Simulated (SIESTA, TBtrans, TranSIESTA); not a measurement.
# Transport through 1 layer of NaF(001) between Mo(100) leads, first of a series

How does the conductance change along a series of junctions, the first being 1 layer of NaF(001) between Mo(100) leads? The current runs along the third cell vector; the first and last atoms are layers of the leads.

Main program and level: SIESTA 5.4.2, TranSIESTA 5.4.2 and TBtrans 5.4.2; LDA, numerical atomic orbitals (SZP), PseudoDojo norm-conserving files converted to PSML; Green functions with half-infinite leads, in the first sound run; inputs show where later runs differ.

### 1. The starting structure

The cell holds 15 atoms: 13 Mo, 1 F and 1 Na. Cell: a = 3.160 Å, b = 3.160 Å, c = 23.960 Å, α = 90.0°, β = 90.0°, γ = 90.0°. Regions: left electrode layer, 4 atoms (4 Mo); scattering region, 7 atoms (5 Mo, 1 F and 1 Na); right electrode layer, 4 atoms (4 Mo). The structure's axis is c.

Structure file:

```xyz
15
Lattice="3.1600 0.0000 0.0000 0.0000 3.1600 0.0000 0.0000 0.0000 23.9600" Properties=species:S:1:pos:R:3 pbc="T T T"
Mo    0.0000    0.0000    0.7900
Mo    1.5800    1.5800    2.3700
Mo    0.0000    0.0000    3.9500
Mo    1.5800    1.5800    5.5300
Mo    0.0000    0.0000    7.1100
Mo    1.5800    1.5800    8.6900
F     1.5800    1.5800   11.1900
Na    0.0000    0.0000   11.1900
Mo    1.5800    1.5800   13.6900
Mo    0.0000    0.0000   15.2700
Mo    1.5800    1.5800   16.8500
Mo    0.0000    0.0000   18.4300
Mo    1.5800    1.5800   20.0100
Mo    0.0000    0.0000   21.5900
Mo    1.5800    1.5800   23.1700
```

### 2. One principal layer of the lead

The half-infinite leads enter through self-energies, which come from the Hamiltonian of one bulk principal layer. This run also gives the lead's Fermi level, to which the junction is matched.

Input file ELEC.fdf:

```
SystemLabel ELEC
NumberOfAtoms 4
NumberOfSpecies 3
%block ChemicalSpeciesLabel
  1 42 Mo
  2 9 F
  3 11 Na
%endblock ChemicalSpeciesLabel
LatticeConstant 1.0 Ang
%block LatticeVectors
  3.160000 0.000000 0.000000
  0.000000 3.160000 0.000000
  0.000000 0.000000 6.320000
%endblock LatticeVectors
AtomicCoordinatesFormat Ang
%block AtomicCoordinatesAndAtomicSpecies
  0.000000 0.000000 0.790000 1
  1.580000 1.580000 2.370000 1
  0.000000 0.000000 3.950000 1
  1.580000 1.580000 5.530000 1
%endblock AtomicCoordinatesAndAtomicSpecies
XC.Functional LDA
XC.Authors PW92
PAO.BasisSize SZP
PAO.EnergyShift 0.01 Ry
PAO.SplitNorm 0.15
Mesh.Cutoff 300 Ry
ElectronicTemperature 300 K
Spin non-polarized
MaxSCFIterations 200
SCF.MustConverge true
SCF.DM.Tolerance 0.0001
SCF.H.Tolerance 0.001 eV
SCF.Mixer.Method Pulay
SCF.Mixer.Weight 0.05
SCF.Mixer.History 10
WriteMullikenPop 1
%block kgrid.MonkhorstPack
  8 0 0 0.0
  0 8 0 0.0
  0 0 16 0.0
%endblock kgrid.MonkhorstPack
Diag.ParallelOverK true
TS.HS.Save true
TS.DE.Save true
```

Launch:

```console
OMP_NUM_THREADS=1 mpirun -n 4 siesta ELEC.fdf > s0.lead.out
```

What it wrote:

```text
[set-up: chosen lines alone; mixer, timer, moment and ruler lines and repeats of a warning are left out throughout]
                           *  WELCOME TO SIESTA  *
reinit: Reading from file ELEC.fdf
reinit: System Label: ELEC
Semicore shell(s) with  8 electrons included in the valence for Mo
Semicore shell(s) with  8 electrons included in the valence for Na
%block PAO.Basis                 # Define Basis set
# WARNING: This information might be incomplete!
Mo                    5                    # Species label, number of l-shells
 n=4   0   1                         # n, l, Nzeta
   2.931
   1.000
 n=5   0   1                         # n, l, Nzeta
   7.672
   1.000
 n=4   1   1                         # n, l, Nzeta
   3.353
   1.000
 n=5   1   1                         # n, l, Nzeta
   7.672
   1.000
 n=4   2   1                         # n, l, Nzeta
   5.681
   1.000
F                     2                    # Species label, number of l-shells
 n=2   0   1                         # n, l, Nzeta
   3.234
   1.000
 n=2   1   1 P   1                   # n, l, Nzeta, Polarization, NzetaPol
   3.921
   1.000
Na                    4                    # Species label, number of l-shells
 n=2   0   1                         # n, l, Nzeta
   2.620
   1.000
 n=3   0   1                         # n, l, Nzeta
   8.738
   1.000
 n=2   1   1                         # n, l, Nzeta
   3.009
   1.000
 n=3   1   1                         # n, l, Nzeta
   8.738
   1.000
%endblock PAO.Basis
siesta: System type = bulk
initatomlists: Number of atoms, orbitals, and projectors:      4    52    72
redata: Spin configuration                          = none
redata: Mesh Cutoff                                 =   300.0000 Ry
redata: Max. number of SCF Iter                     =      200
Total number of electrons:    56.000000
siesta: k-grid: Number of k-points = 552
Attempting to read DM from file... Failed...
InitMesh: MESH = 36 x 36 x 72 = 93312
InitMesh: Mesh cutoff (required, used) =   300.000   358.701 Ry
[...]
iscf     Eharris(eV)        E_KS(eV)     FreeEng(eV)     dDmax    Ef(eV) dHmax(eV)
   scf:    1    -7632.622937    -7652.917118    -7652.922657  0.499446 -1.991985  5.515616
   scf:    2    -7653.548656    -7653.234454    -7653.239730  0.020973 -2.115634  5.135758
   scf:    3    -7656.933456    -7655.480353    -7655.486857  0.248444 -3.682394  0.258220
   scf:    4    -7655.401391    -7655.452146    -7655.459771  0.037354 -3.427068  0.622650
   scf:    5    -7655.498812    -7655.476562    -7655.483527  0.010619 -3.513637  0.345853
   scf:    6    -7655.495094    -7655.487449    -7655.493939  0.013760 -3.623497  0.000566
   scf:    7    -7655.487432    -7655.487441    -7655.493932  0.000314 -3.620648  0.009017
   scf:    8    -7655.487461    -7655.487452    -7655.493939  0.000393 -3.623721  0.000383
mix: Pulay -- inversion failed, > SVD [rank/size] 4 / 7
   scf:    9    -7655.487452    -7655.487452    -7655.493939  0.000012 -3.623613  0.000082
SCF Convergence by DM+H criterion
max |DM_out - DM_in|         :     0.0000124062
max |H_out - H_in|      (eV) :     0.0000817271
SCF cycle converged after 9 iterations
[...]
siesta: E_KS(eV) =            -7655.4875
[...]
Max    0.000000    constrained
[...]
siesta: Final energy (eV):
siesta:  Band Struct. =   -1606.887578
siesta:       Kinetic =    2408.842143
siesta:       Hartree =     965.572586
siesta:         Edftu =       0.000000
siesta:       Eso     =       0.000000
siesta:    Ext. field =       0.000000
siesta:         Exch. =   -1002.154959
siesta:         Corr. =    -111.616288
siesta:     Bulk bias =       0.000000
siesta:   Exch.-corr. =   -1113.771247
siesta:  Ion-electron =   -4788.525332
siesta:       Ion-ion =   -5127.605603
siesta:       Ekinion =       0.000000
siesta: D3 dispersion =       0.000000
siesta:         Total =   -7655.487452
siesta:         Fermi =      -3.623613
[...]
WARNING: BASIS_ENTHALPY and BASIS_HARRIS_ENTHALPY files are deprecated. They will be removed in future releases.
[...]
Mulliken Atomic Populations:
Atom #   charge [q] valence [e]  Species
     1     0.000000   14.000000  Mo
     2    -0.000000   14.000000  Mo
     3     0.000000   14.000000  Mo
     4    -0.000000   14.000000  Mo
--------------------
 Total     0.000000
[...]
Job completed
Job completed
```

Wall time 11 s (4 MPI ranks of Arm Neoverse V1, shared host); peak memory 0.73 GiB.

This step gave:

```yaml
free_energy: -7655.4939 eV
fermi_energy: -3.624 eV
orbitals: 52
largest_coupling_past_the_next_principal_layer: 0 eV
```

SIESTA lists orbital radii in bohr. The longest on the lead's atoms, 7.67 bohr, is 4.06 Å, so two such orbitals overlap up to 8.12 Å; the nearest atoms of layers two apart are 8.21 Å apart. The projectors of the pseudopotentials let the Hamiltonian reach a little farther than the overlap.

A principal layer may touch only the next one. The stored Hamiltonian has no element past the next layer.

(Part 1 of 5 ends here.)

[Logs are printed without paths, hosts, clocks, repeated set-up lines and the standing remarks that a program may print on its own settings, such as how far it seeks lower states.]

[Hosts, paths, dates, database ids (printed as entryN), source tags and the programs' standing remarks are cut or masked in the printed files.]

[The hand estimate by Mott's formula is printed only where it lies within 25 % of the full integral.]
